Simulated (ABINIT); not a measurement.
Entries from a set of simulations; values are calculated unless marked as measured.

```
! title: SnSe2 (Fm-3m): phonons by linear response
! method: DFT LDA, scalar-relativistic, plane waves, HGH norm-conserving pseudopotentials
! program: ABINIT 10.8.3
! settings of one run: cutoff 20 Ha, 8×8×8 k-mesh, nonlocal form spherical harmonics, methfessel-paxton occupations, smearing width 0.01 Ha, tolvrs 1.00e-10, 2×2×2 q-mesh
! notes: The structure was built from a prototype and need not be the compound’s stable phase. The program’s warnings: Pseudopotential file pspxc: 1, not equal TO input ixc: 7 
 and ASR/=0 not allowed with q/=0 => ASR reset to 0 locally 
. The base run prints -1.1 GPa, mostly the error of a finite basis; the relaxation, with a smoothed and higher cutoff, had brought the cell to rest. The most unstable solved mode lies at q = (0.5, 0.5, 0), on the zone boundary, so the distortion that it points to doubles the cell. These are harmonic frequencies at zero temperature: anharmonic shifts and linewidths and thermal expansion are left out. The HGH files keep few electrons and have no core correction, which is cheap but rough for Sn. In a metal the frequencies hang on the k mesh and the smearing, most of all near Kohn anomalies.
! space group after relaxation: Fm-3m
! volume per atom: 25.0 Å³
! highest optical zone-centre mode (no LO-TO term): 99.3 cm⁻¹
! lowest optical zone-centre mode: 90.5 cm⁻¹
! q mesh: 2×2×2
! lowest mode on the q mesh (acoustic ones at the zone centre apart): -157.4 cm⁻¹
! imaginary modes on the q mesh: yes
CELL_PARAMETERS angstrom
0.00000 3.34800 3.34800
3.34800 0.00000 3.34800
3.34800 3.34800 0.00000
ATOMIC_POSITIONS crystal
Sn 0.00000 0.00000 0.00000
Se 0.25000 0.25000 0.25000
Se 0.75000 0.75000 0.75000
```

Wall times in the study that this comes from, which may hold more runs than are used here (ABINIT, LDA, SnSe2, 3 atoms), on shared hosts:

| run | k-mesh | cutoff | q-mesh | hardware | runs | wall time |
| --- | --- | --- | --- | --- | --- | --- |
| single point | 6×6×6 | 20 Ha | – | 2 MPI ranks of Arm Neoverse V1 | 1 | 5.9 s |
| relax cell and atoms | 4×4×4 | 21 Ha | – | 2 MPI ranks of Arm Neoverse V1 | 2 | 7.8 to 30 s each |
| relax cell and atoms | 8×8×8 | 26 Ha | – | 2 MPI ranks of Arm Neoverse V1 | 1 | 70 s |
| single point | 8×8×8 | 20 Ha | – | 2 MPI ranks of Arm Neoverse V1 | 1 | 19 s |
| zone-centre linear response | 8×8×8 | 20 Ha | – | 2 MPI ranks of Arm Neoverse V1 | 1 | 2.6 min |
| zone-centre analysis | 8×8×8 | 20 Ha | – | 1 thread of Arm Neoverse V1 | 1 | 0.5 s |
| phonons by linear response | 8×8×8 | 20 Ha | 2×2×2 | 2 MPI ranks of Arm Neoverse V1 | 1 | 31 min |
| phonon dispersion | 8×8×8 | 20 Ha | 2×2×2 | 1 thread of Arm Neoverse V1 | 1 | 0.51 s |
| phonon density of states | 8×8×8 | 20 Ha | 2×2×2 | 1 thread of Arm Neoverse V1 | 1 | 0.64 s |

Each time is that of one step. Some steps read the files of earlier runs, which need not all be listed here.

[Host names and launcher messages were left out of these logs when they were recorded.]

[Logs are printed without paths, hosts, clocks, repeated set-up lines and the standing remarks that a program may print on its own settings, such as how far it seeks lower states.]

[Hosts, paths, dates, database ids (printed as entryN), source tags and the programs' standing remarks are cut or masked in the printed files.]
